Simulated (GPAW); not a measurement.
**SbP (buckled honeycomb monolayer): sheet polarisability**

Wanted: the sheet polarisability of SbP (buckled honeycomb monolayer), with cost.

Calculated with GPAW 26.7.0; PBE and many-body steps on it, plane waves.

### Step 1. The structure

The cell holds 2 atoms: 1 P and 1 Sb. Cell: a = 3.727 Å, b = 3.727 Å, c = 12.300 Å, α = 90.0°, β = 90.0°, γ = 120.0°. Vacuum lies along c.

Structure file:

```
P Sb
1.0
     3.72748    0.00000    0.00000
    -1.86374    3.22810    0.00000
     0.00000    0.00000   12.30000
P Sb
1 1
Direct
  0.33333 0.66667 0.44166
  0.66667 0.33333 0.55834
```

The structure was relaxed with PBE. The runs that relaxed it are not among those shown. Spin-orbit coupling is left out unless a step names it.

### Step 2. Empty states on the mesh, 15×15×1 mesh, 196 bands

This step: GPAW 26.7.0; DFT, PBE, plane waves, PAW.

The sums over transitions need many empty states on a uniform mesh; this step solves for them.

run.py reads:

```python
import json
import numpy as np
from gpaw.mpi import world
from gpaw import GPAW

calc = GPAW('gs.gpw').fixed_density(kpts={'size': (15, 15, 1), 'gamma': True},
    nbands=228,
    convergence={'bands': 196},
    txt='nscf.txt')
calc.write('full.gpw', mode='all')
res = {}
kpts = calc.get_ibz_k_points()
res['kpts'] = kpts
res['eigenvalues'] = [calc.get_eigenvalues(kpt=k) for k in range(len(kpts))]
res['n_electrons'] = calc.get_number_of_electrons()

if world.rank == 0:
    with open('result.json', 'w') as f:
        json.dump(res, f, default=lambda x: x.tolist())
```

Started as:

```bash
mpirun -n 4 gpaw python run.py
```

Numbers of over 12 decimals in the logs are rounded to 6 here.

Output:

```text
Diagonalizing LCAO Hamiltonian
Converting LCAO to pw mode
convergence criteria:
- Maximum integral of absolute [eigenst]ate change: 4e-08 eV^2 / valence electron
maximum number of iterations: 100

SCF iterations
|iter     |     time |      energy | eigst |  dens |
|iter:   1|  |             | +4.50 |       |
|iter:   2|  |             | +3.28 |       |
|iter:   3|  |             | +2.18 |       |
[...]
|iter:  15|  |             | -6.97 |       |
|iter:  16|  |             | -7.27 |       |
|iter:  17|  |             | -7.60c|       |
SCF steps: 17
  __  _  _
 | _ |_)|_||  |
 |__||  | ||/\| - 26.7.0

Input parameters:
  mode=PW(ecut=450.000000),
  convergence={'bands': 196},
  gpts=array([20, 20, 63]),
  kpts=MonkhorstPack(size=(15, 15, 1), gamma=True),
  maxiter=100,
  nbands=228,
  occupations=Occupations(name='fermi-dirac', width=0.001, fixmagmom=False),
  parallel={},
  xc=XC(name='PBE')
# Writing to full.gpw (mode='all')
  [... matrices ...]

timing:  # [seconds]
  Total: 0.108  # ━━━━━━━━━━━━━━━━━━━━━━━━━━━━━━━━━━━━━━━━━━━━━━━━━━━━━━━━━━━
```

Elapsed: 3.3 min, on 4 MPI ranks of Arm Neoverse V1, shared host; peak memory 1.2 GiB.

Numbers from this step:

```yaml
gap: 1.735 eV
k_of_the_valence_top: 0, 0, 0
k_of_the_conduction_bottom: 0.3333, 0, 0
least_direct_gap: 2.059 eV
k_points_computed: 27
lowest_point_of_the_top_converged_band_above_the_valence_top: 65.0670 eV
```

On this mesh the gap is 1.735 eV.

### Step 3. RPA response

The response function is computed on a frequency grid, with local fields up to the given cutoff.

This step: linear response, RPA, on PBE, plane waves, PAW.

run.py reads:

```python
import json
import numpy as np
from gpaw.mpi import world
from gpaw.response.df import DielectricFunction

df = DielectricFunction('full.gpw',
    ecut=50,
    nbands=196,
    eta=0.2,
    frequencies={'type': 'nonlinear', 'domega0': 0.05, 'omega2': 10.0},
    intraband=False,
    truncation='2D',
    txt='df.txt')
res = {'optical': {}, 'eels': []}
for d in 'x':
    y0, y = df.get_polarizability(direction=d, xc='RPA', filename=None)
    res['optical'][d] = [y0.real, y0.imag, y.real, y.imag]
res['w'] = df.get_frequencies()
for q_c in [[0.0666666667, 0, 0], [0.2, 0, 0], [0.4666666667, 0, 0], [0.8, 0, 0], [1.2, 0, 0]]:
    res['eels'].append(df.get_eels_spectrum(q_c=q_c, xc='RPA', filename=None))

if world.rank == 0:
    with open('result.json', 'w') as f:
        json.dump(res, f, default=lambda x: x.tolist())
```

Started as:

```bash
mpirun -n 4 gpaw python run.py
```

Output:

```text
Using integrator: PointIntegrator
NonLinearFrequencyDescriptor(from 0.000 to 97.483 eV, 388 points)
Nonperiodic BCs:  [False False  True]
Using integrator: PointIntegrator
NonLinearFrequencyDescriptor(from 0.000 to 97.483 eV, 388 points)
Nonperiodic BCs:  [False False  True]

Calculating chi0 body with:
    Ground state adapter containing:
    Number of spins: 1
    Number of kpoints: 225
    Number of irreducible kpoints: 27
    Number of completely occupied states: 10
    Number of partially occupied states: 10
    Occupied states memory: 3.84521484375 M / cpu

    Linear response parametrization:
    q_c: [0.0, 0.0, 0.0]
    Number of frequency points: 388
    Planewave cutoff: 50.0
    Number of bands: 196
    Number of planewaves: 111
    Broadening (eta): 0.2
    comm.size: 4
    kncomm.size: 4
    blockcomm.size: 1

    Memory estimate of potentially large arrays:
        chi0_wGG: 72.945374 M / cpu
Integrating chi0 body.

Symmetries of q_c:
    Direct symmetries (Uq -> q): 6
    Indirect symmetries (TUq -> q): 6
In total 12 allowed symmetries.

  [... matrices ...]
27 groups of equivalent kpoints. 88.0% reduction.

Integral kind: spectral function

Calculating chi0 optical extensions with:
    Ground state adapter containing:
    Number of spins: 1
    Number of kpoints: 225
    Number of irreducible kpoints: 27
    Number of completely occupied states: 10
    Number of partially occupied states: 10
    Occupied states memory: 3.84521484375 M / cpu

    Linear response parametrization:
    Number of frequency points: 388
    Planewave cutoff: 50.0
    Number of bands: 196
    Number of planewaves: 111
    Broadening (eta): 0.2
Integrating chi0 head and wings.

Symmetries of q_c:
    Direct symmetries (Uq -> q): 6
    Indirect symmetries (TUq -> q): 6
In total 12 allowed symmetries.

  [... matrices ...]
27 groups of equivalent kpoints. 88.0% reduction.

Integral kind: spectral function wings

Calculating chi0 body with:
    Ground state adapter containing:
    Number of spins: 1
    Number of kpoints: 225
    Number of irreducible kpoints: 27
    Number of completely occupied states: 10
    Number of partially occupied states: 10
    Occupied states memory: 3.84521484375 M / cpu

    Linear response parametrization:
    q_c: [0.0666666667, 0.0, 0.0]
    Number of frequency points: 388
    Planewave cutoff: 50.0
    Number of bands: 196
    Number of planewaves: 117
    Broadening (eta): 0.2
    comm.size: 4
    kncomm.size: 4
    blockcomm.size: 1

    Memory estimate of potentially large arrays:
        chi0_wGG: 81.044495 M / cpu
Integrating chi0 body.

Symmetries of q_c:
    Direct symmetries (Uq -> q): 2
    Indirect symmetries (TUq -> q): 0
In total 2 allowed symmetries.

  [... matrices ...]
120 groups of equivalent kpoints. 46.666667% reduction.

Integral kind: spectral function

[... 4 further calls ...]
```

The job ended after 2.1 min (4 MPI ranks; peak memory 2.1 GiB; 8.6 min of CPU time).

Numbers from this step:

| Quantity | Value |
| --- | --- |
| static polarisability of the sheet (Å) | 4.229 |
| the same without local fields | 4.893 |

The static value is 4.23.

The Im polarisability of the sheet has structure finer than the step of the table below, so its rows give means over 2 eV, whole bins alone (the curve runs from 0 to 39.8 eV). Peaks (eV: height): xx, no local fields 3.4: 10.7; xx, local fields 3.4: 8.78.

RPA, broadening 0.2 eV. Table of Im polarisability of the sheet by photon energy; means over each step:

| photon energy (eV) | xx, no local fields (Å) | xx, local fields (Å) |
| --- | --- | --- |
| 2 | 2.89 | 2.30 |
| 4 | 7.31 | 6.24 |
| 6 | 2.20 | 2.36 |
| 8 | 0.871 | 0.857 |
| 10 | 0.539 | 0.494 |
| 12 | 0.236 | 0.267 |
| 14 | 0.140 | 0.154 |
| 16 | 0.0907 | 0.140 |
| 18 | 0.0480 | 0.0876 |
| 20 | 0.0321 | 0.0563 |
| 22 | 0.0231 | 0.0404 |
| 24 | 0.0167 | 0.0275 |
| 26 | 0.0137 | 0.0198 |
| 28 | 0.0108 | 0.0143 |
| 30 | 0.0242 | 0.0224 |
| 32 | 0.0567 | 0.0486 |
| 34 | 0.0196 | 0.0274 |
| 36 | 0.0145 | 0.0156 |
| 38 | 0.0181 | 0.0181 |

### Step 4. RPA response, local-field cutoff (15×15×1 mesh, 196 bands, screening to 5 eV, broadening 0.2 eV)

run.py: that of step 3 with these lines changed.

```diff
@@ -6,3 +6,3 @@
 df = DielectricFunction('full.gpw',
-    ecut=50,
+    ecut=5,
     nbands=196,
@@ -18,3 +18,3 @@
 res['w'] = df.get_frequencies()
-for q_c in [[0.0666666667, 0, 0], [0.2, 0, 0], [0.4666666667, 0, 0], [0.8, 0, 0], [1.2, 0, 0]]:
+for q_c in [[0.4666666667, 0, 0]]:
     res['eels'].append(df.get_eels_spectrum(q_c=q_c, xc='RPA', filename=None))
```

Started as:

```bash
mpirun -n 4 gpaw python run.py
```

Output:

```text
Using integrator: PointIntegrator
NonLinearFrequencyDescriptor(from 0.000 to 97.483 eV, 388 points)
Nonperiodic BCs:  [False False  True]
Using integrator: PointIntegrator
NonLinearFrequencyDescriptor(from 0.000 to 97.483 eV, 388 points)
Nonperiodic BCs:  [False False  True]

Calculating chi0 body with:
    Ground state adapter containing:
    Number of spins: 1
    Number of kpoints: 225
    Number of irreducible kpoints: 27
    Number of completely occupied states: 10
    Number of partially occupied states: 10
    Occupied states memory: 3.84521484375 M / cpu

    Linear response parametrization:
    q_c: [0.0, 0.0, 0.0]
    Number of frequency points: 388
    Planewave cutoff: 5.0
    Number of bands: 196
    Number of planewaves: 5
    Broadening (eta): 0.2
    comm.size: 4
    kncomm.size: 4
    blockcomm.size: 1

    Memory estimate of potentially large arrays:
        chi0_wGG: 0.148010 M / cpu
Integrating chi0 body.

Symmetries of q_c:
    Direct symmetries (Uq -> q): 6
    Indirect symmetries (TUq -> q): 6
In total 12 allowed symmetries.

  [... matrices ...]
27 groups of equivalent kpoints. 88.0% reduction.

Integral kind: spectral function

Calculating chi0 optical extensions with:
    Ground state adapter containing:
    Number of spins: 1
    Number of kpoints: 225
    Number of irreducible kpoints: 27
    Number of completely occupied states: 10
    Number of partially occupied states: 10
    Occupied states memory: 3.84521484375 M / cpu

    Linear response parametrization:
    Number of frequency points: 388
    Planewave cutoff: 5.0
    Number of bands: 196
    Number of planewaves: 5
    Broadening (eta): 0.2
Integrating chi0 head and wings.

Symmetries of q_c:
    Direct symmetries (Uq -> q): 6
    Indirect symmetries (TUq -> q): 6
In total 12 allowed symmetries.

  [... matrices ...]
27 groups of equivalent kpoints. 88.0% reduction.

Integral kind: spectral function wings

Calculating chi0 body with:
    Ground state adapter containing:
    Number of spins: 1
    Number of kpoints: 225
    Number of irreducible kpoints: 27
    Number of completely occupied states: 10
    Number of partially occupied states: 10
    Occupied states memory: 3.84521484375 M / cpu

    Linear response parametrization:
    q_c: [0.4666666667, 0.0, 0.0]
    Number of frequency points: 388
    Planewave cutoff: 5.0
    Number of bands: 196
    Number of planewaves: 4
    Broadening (eta): 0.2
    comm.size: 4
    kncomm.size: 4
    blockcomm.size: 1

    Memory estimate of potentially large arrays:
        chi0_wGG: 0.0947265625 M / cpu
Integrating chi0 body.

Symmetries of q_c:
    Direct symmetries (Uq -> q): 2
    Indirect symmetries (TUq -> q): 0
In total 2 allowed symmetries.

  [... matrices ...]
120 groups of equivalent kpoints. 46.666667% reduction.

Integral kind: spectral function
```

Wall time 34 s (4 MPI ranks); peak memory 1.4 GiB; 2.3 min of CPU time.

This step gave:

```
static polarisability of the sheet (Å) : 4.893
the same without local fields          : 4.893
```

The static value is 4.89.

### Step 5. RPA response, fewer bands (15×15×1 mesh, 15 bands, screening to 50 eV, broadening 0.2 eV)

run.py: that of step 4 with these lines changed.

```diff
@@ -6,4 +6,4 @@
 df = DielectricFunction('full.gpw',
-    ecut=5,
-    nbands=196,
+    ecut=50,
+    nbands=15,
     eta=0.2,
@@ -18,3 +18,3 @@
 res['w'] = df.get_frequencies()
-for q_c in [[0.4666666667, 0, 0]]:
+for q_c in []:
     res['eels'].append(df.get_eels_spectrum(q_c=q_c, xc='RPA', filename=None))
```

Started as:

```bash
mpirun -n 4 gpaw python run.py
```

Output:

```text
Using integrator: PointIntegrator
NonLinearFrequencyDescriptor(from 0.000 to 36.939 eV, 293 points)
Nonperiodic BCs:  [False False  True]
Using integrator: PointIntegrator
NonLinearFrequencyDescriptor(from 0.000 to 36.939 eV, 293 points)
Nonperiodic BCs:  [False False  True]

Calculating chi0 body with:
    Ground state adapter containing:
    Number of spins: 1
    Number of kpoints: 225
    Number of irreducible kpoints: 27
    Number of completely occupied states: 10
    Number of partially occupied states: 10
    Occupied states memory: 3.84521484375 M / cpu

    Linear response parametrization:
    q_c: [0.0, 0.0, 0.0]
    Number of frequency points: 293
    Planewave cutoff: 50.0
    Number of bands: 15
    Number of planewaves: 111
    Broadening (eta): 0.2
    comm.size: 4
    kncomm.size: 4
    blockcomm.size: 1

    Memory estimate of potentially large arrays:
        chi0_wGG: 55.085037 M / cpu
Integrating chi0 body.

Symmetries of q_c:
    Direct symmetries (Uq -> q): 6
    Indirect symmetries (TUq -> q): 6
In total 12 allowed symmetries.

  [... matrices ...]
27 groups of equivalent kpoints. 88.0% reduction.

Integral kind: spectral function

Calculating chi0 optical extensions with:
    Ground state adapter containing:
    Number of spins: 1
    Number of kpoints: 225
    Number of irreducible kpoints: 27
    Number of completely occupied states: 10
    Number of partially occupied states: 10
    Occupied states memory: 3.84521484375 M / cpu

    Linear response parametrization:
    Number of frequency points: 293
    Planewave cutoff: 50.0
    Number of bands: 15
    Number of planewaves: 111
    Broadening (eta): 0.2
Integrating chi0 head and wings.

Symmetries of q_c:
    Direct symmetries (Uq -> q): 6
    Indirect symmetries (TUq -> q): 6
In total 12 allowed symmetries.

  [... matrices ...]
27 groups of equivalent kpoints. 88.0% reduction.

Integral kind: spectral function wings
```

Run time: 4.7 s. Hardware: 4 MPI ranks; peak memory 1.3 GiB.

This step gave:

* static polarisability of the sheet (Å): 4.114
* the same without local fields: 4.753

### Step 6. RPA response, scissors (15×15×1 mesh, 196 bands, screening to 50 eV, broadening 0.2 eV)

run.py: that of step 5 with these lines changed.

```diff
@@ -7,3 +7,3 @@
     ecut=50,
-    nbands=15,
+    nbands=196,
     eta=0.2,
@@ -12,2 +12,3 @@
     truncation='2D',
+    eshift=1.5,
     txt='df.txt')
```

Started as:

```bash
mpirun -n 4 gpaw python run.py
```

Output:

```text
Using integrator: PointIntegrator
NonLinearFrequencyDescriptor(from 0.000 to 97.483 eV, 388 points)
Nonperiodic BCs:  [False False  True]
Using integrator: PointIntegrator
NonLinearFrequencyDescriptor(from 0.000 to 97.483 eV, 388 points)
Nonperiodic BCs:  [False False  True]

Calculating chi0 body with:
    Ground state adapter containing:
    Number of spins: 1
    Number of kpoints: 225
    Number of irreducible kpoints: 27
    Number of completely occupied states: 10
    Number of partially occupied states: 10
    Occupied states memory: 3.84521484375 M / cpu

[...]
Number of spins: 1
    Number of kpoints: 225
    Number of irreducible kpoints: 27
    Number of completely occupied states: 10
    Number of partially occupied states: 10
    Occupied states memory: 3.84521484375 M / cpu

    Linear response parametrization:
    Number of frequency points: 388
    Planewave cutoff: 50.0
    Number of bands: 196
    Number of planewaves: 111
    Broadening (eta): 0.2
Integrating chi0 head and wings.

Symmetries of q_c:
    Direct symmetries (Uq -> q): 6
    Indirect symmetries (TUq -> q): 6
In total 12 allowed symmetries.

  [... matrices ...]
27 groups of equivalent kpoints. 88.0% reduction.

Integral kind: spectral function wings
```

Elapsed: 15 s, on 4 MPI ranks; peak memory 1.9 GiB; 61 s of CPU time.

This step gave:

```
static polarisability of the sheet (Å) : 3.053
the same without local fields          : 3.453
```

The static value is 3.05.

### Step 7. RPA response, q off the mesh (15×15×1 mesh, 196 bands, screening to 30 eV, broadening 0.2 eV)

run.py: that of step 6 with these lines changed.

```diff
@@ -6,3 +6,3 @@
 df = DielectricFunction('full.gpw',
-    ecut=50,
+    ecut=30,
     nbands=196,
@@ -12,3 +12,2 @@
     truncation='2D',
-    eshift=1.5,
     txt='df.txt')
@@ -19,3 +18,3 @@
 res['w'] = df.get_frequencies()
-for q_c in []:
+for q_c in [[0.137, 0, 0]]:
     res['eels'].append(df.get_eels_spectrum(q_c=q_c, xc='RPA', filename=None))
```

Started as:

```bash
mpirun -n 4 gpaw python run.py
```

Output:

```text
Using integrator: PointIntegrator
NonLinearFrequencyDescriptor(from 0.000 to 97.483 eV, 388 points)
Nonperiodic BCs:  [False False  True]
Using integrator: PointIntegrator
NonLinearFrequencyDescriptor(from 0.000 to 97.483 eV, 388 points)
Nonperiodic BCs:  [False False  True]

Calculating chi0 body with:
    Ground state adapter containing:
    Number of spins: 1
    Number of kpoints: 225
    Number of irreducible kpoints: 27
    Number of completely occupied states: 10
    Number of partially occupied states: 10
    Occupied states memory: 3.84521484375 M / cpu

[...]
Number of frequency points: 388
    Planewave cutoff: 30.0
    Number of bands: 196
    Number of planewaves: 59
    Broadening (eta): 0.2
    comm.size: 4
    kncomm.size: 4
    blockcomm.size: 1

    Memory estimate of potentially large arrays:
        chi0_wGG: 20.608948 M / cpu
Integrating chi0 body.

Symmetries of q_c:
    Direct symmetries (Uq -> q): 2
    Indirect symmetries (TUq -> q): 0
In total 2 allowed symmetries.

  [... matrices ...]
120 groups of equivalent kpoints. 46.666667% reduction.

Integral kind: spectral function

--- the script ended with ---
ValueError: Requested k-point is not on the grid. Please check that your q-points of interest are commensurate with the k-point grid.
```

Wall time 24 s (4 MPI ranks); peak memory 1.5 GiB.

The run stopped with an error after 24 s.

The program's words: ValueError: Requested k-point is not on the grid. Please check that your q-points of interest are commensurate with the k-point grid.

The fault put into this input: q off the mesh.

### Step 8. The runs together

Times are wall times on 4 MPI ranks of Arm Neoverse V1, shared host, good to a factor of about two.

The polarisability of a sheet is α = (ε − 1) L / 4π, with L the height of the cell, and does not depend on L.

```
                                                                                             run  static polarisability (Å)  without local fields     time
                                                                                    RPA response                       4.23                  4.89  2.1 min
RPA response, local-field cutoff (15×15×1 mesh, 196 bands, screening to 5 eV, broadening 0.2 eV)                       4.89                  4.89     34 s
       RPA response, fewer bands (15×15×1 mesh, 15 bands, screening to 50 eV, broadening 0.2 eV)                       4.11                  4.75    4.7 s
         RPA response, scissors (15×15×1 mesh, 196 bands, screening to 50 eV, broadening 0.2 eV)                       3.05                  3.45     15 s
```

### Step 9. Summary of results

| Property | Result |
| --- | --- |
| RPA response | static polarisability (Å) 4.23 |
| RPA response, local-field cutoff (15×15×1 mesh, 196 bands, screening to 5 eV, broadening 0.2 eV) | static polarisability (Å) 4.89 |
| RPA response, fewer bands (15×15×1 mesh, 15 bands, screening to 50 eV, broadening 0.2 eV) | static polarisability (Å) 4.11 |
| RPA response, scissors (15×15×1 mesh, 196 bands, screening to 50 eV, broadening 0.2 eV) | static polarisability (Å) 3.05 |

In the optical limit the electronic static polarisability (Å) is 4.23, against 4.89 without local fields. RPA response, local-field cutoff (15×15×1 mesh, 196 bands, screening to 5 eV, broadening 0.2 eV): static polarisability (Å) = 4.89. RPA response, fewer bands (15×15×1 mesh, 15 bands, screening to 50 eV, broadening 0.2 eV): static polarisability (Å) = 4.11. RPA response, scissors (15×15×1 mesh, 196 bands, screening to 50 eV, broadening 0.2 eV): static polarisability (Å) = 3.05. ε(0) converges slowly with a Γ-centred mesh, and this one is not shown settled. Unless a shift is named, the levels are those of the density functional, and only a kernel with a long-range part can bind an exciton.

[Paths, hosts, dates, memory and timing lines, banners, echoed tables and standing remarks are left out of the program output.]

[Logs are printed without paths, hosts, clocks, repeated set-up lines and the standing remarks that a program may print on its own settings, such as how far it seeks lower states.]

[Runs of the session that timed out or met a known fault of the program may be left out.]

[Hosts, paths, dates, database ids (printed as entryN), source tags and the programs' standing remarks are cut or masked in the printed files.]
